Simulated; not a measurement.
## GeSe2 (model cell, started as fluorite), mode at q = (0, -0.5, -0.5) of 121.1i cm⁻¹, pattern of space group no. 137: energy from the parent against largest atomic shift, fitted and tested on a withheld row

System: GeSe2 (model cell, started as fluorite), mode at q = (0, -0.5, -0.5) of 121.1i cm⁻¹, pattern of space group no. 137, 2 Ge and 4 Se in the cell. Cell as run: a = 4.666, b = 4.666, c = 6.599 Å, angles 90.0, 90.0, 90.0°, 6 atoms. From the study “What GeSe2 (model cell, started as fluorite) distorts into”.

Method: DFT PBE, scalar-relativistic, plane waves, PAW; PAW set soft_1. Settings shared by all rows: cutoff 420 eV, Methfessel-Paxton occupations, smearing width 0.2 eV. Each path keeps the symmetry of its pattern, so a lower phase may lie along a pattern not tried. The starting cell was built on a prototype and not taken from a measurement, so the phase need not exist.

Computed values, one withheld:

| largest atomic shift (Å) | energy from the parent (meV/atom) |
| --- | --- |
| 0 | 0.0 |
| 0.04 | -2.0 |
| 0.08 | -8.0 |
| 0.14 | ? |
| 0.22 | -51.4 |
| 0.32 | -92.1 |
| 0.45 | -128.9 |
| 0.6 | -127.9 |

Q: What energy from the parent should the row at largest atomic shift = 0.14 Å hold? Fit a suitable law to the other rows.

**Law.** Measured from the parent, where it is zero, the energy is expanded in even powers of the amplitude, as for a mode whose two signs are alike. In symbols, E = c2 u² + c4 u⁴ + c6 u⁶, with energy from the parent in meV/atom.

**Fit.** Least squares on 6 rows gives c2 = -1232.19, c4 = 3589.78 and c6 = -3205.26.

| largest atomic shift (Å) | computed | fit | computed − fit |
| --- | --- | --- | --- |
| 0.04 | -2.0 | -1.96 | -0.04 |
| 0.08 | -8.0 | -7.74 | -0.26 |
| 0.22 | -51.4 | -51.59 | 0.19 |
| 0.32 | -92.1 | -91.98 | -0.12 |
| 0.45 | -128.9 | -128.93 | 0.03 |
| 0.6 | -127.9 | -127.90 | 0.00 |

The quadratic term is negative, so the parent is unstable along this mode; the fit's minimum lies at u = 0.517 Å, 134 meV/atom down.

**Prediction.** At largest atomic shift = 0.14 Å the law predicts -22.80 meV/atom. The computed value is -23.3 meV/atom, 0.50 below the prediction. The row lies between fitted rows, so this is an interpolation. The miss is 3.5 times the rms residual of the fit, 0.14.

Wall times in the study that this comes from, which may hold more runs than are used here (PBE, GeSe2, cutoff 420 eV), all on 4 threads of Arm Neoverse V2, shared host:

| run | atoms | k-mesh | q-mesh | runs | wall time |
| --- | --- | --- | --- | --- | --- |
| SCF | 3 | 6×6×6 | – | 1 | 0.54 s |
| cell relaxation | 3 | 6×6×6 | – | 1 | 2.9 s |
| cell relaxation | 3 | 12×12×12 | – | 2 | 7 to 9.9 s each |
| DFPT phonons | 3 | 12×12×12 | – | 1 | 28 s |
| DFPT phonons | 3 | 12×12×12 | 4×4×4 | 1 | 16 min |
| SCF | 6 | 8×8×6 | – | 8 | 7.6 to 8.7 s each |

[Hosts, paths, dates, database ids (printed as entryN), source tags and the programs' standing remarks are cut or masked in the printed files.]
